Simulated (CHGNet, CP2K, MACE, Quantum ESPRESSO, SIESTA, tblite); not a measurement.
# Counterpoise by hand: twisted Zr2CO2 MXene bilayer, 38.21° (70 atoms), CP2K double zeta, PBE+D3(BJ)

The cell holds 70 atoms (14 C, 28 Zr and 28 O). Recipe: Zr2CO2 MXene (a = 3.31 Å) under Zr2CO2 MXene (a = 3.31 Å), bilayer, commensurate cell of 7 unit cells a layer, twist 38.21 deg; facing planes 2.88 Å apart; 14 Å of vacuum; layers as built, displaced by a Gaussian of 0.01 Å.

Calculated with CP2K 2026.2: PBE+D3(BJ); DZVP-MOLOPT-SR, GTH-PBE potentials, 600 Ry; k-points Γ. All runs use one cell and frozen positions; the face is 66.42 Å².

```
                                              run  free energy (eV)
                                       whole cell        -50406.082
                                 lower part alone        -25202.137
                                 upper part alone        -25202.116
lower part, with the upper part's basis functions        -25202.202
upper part, with the lower part's basis functions        -25202.181
```

Task: Find the interaction energy per area with and without counterpoise, and the basis set superposition error of each part.

Worked:

Uncorrected: -50406.082 − (-25202.137) − (-25202.116) = -1.829 eV, or -27.5 meV/Å².

The added functions change the lower part by -25202.202 − (-25202.137) = -0.065 eV and the upper part by -25202.181 − (-25202.116) = -0.065 eV, both downwards, as a larger basis should.

Counterpoise: -50406.082 − (-25202.202) − (-25202.181) = -1.699 eV, or -25.6 meV/Å².

A plane-wave run of the same three cells (Quantum ESPRESSO, PBE+D3(BJ); plane waves, SSSP efficiency, 60/480 Ry; k-points Γ), whose basis doesn't follow the atoms, gives -1.702 eV, or -25.6 meV/Å². The uncorrected value lies 1.9 meV/Å² from it and the corrected one 0.0, on the other side.

Limits: the two programs also differ in potentials, and the geometry isn't a DFT minimum.

Measured cost of this study's runs, whether or not they are used above (PBE+D3(BJ), Zr2CO2, k-mesh 1×1×1), on shared hosts:

| program | run | atoms | basis | hardware | runs | wall time |
| --- | --- | --- | --- | --- | --- | --- |
| Quantum ESPRESSO's pw.x | SCF | 70 | – | 4 MPI ranks of Arm Neoverse N1 | 1 | 13 min |
| Quantum ESPRESSO's pw.x | SCF | 35 | – | 4 MPI ranks of Arm Neoverse N1 | 2 | 6 to 6.2 min each |

[Logs are printed without paths, hosts, clocks, repeated set-up lines and the standing remarks that a program may print on its own settings, such as how far it seeks lower states.]

[Hosts, paths, dates, database ids (printed as entryN), source tags and the programs' standing remarks are cut or masked in the printed files.]

[This study's Quantum ESPRESSO runs used version 7.5.]
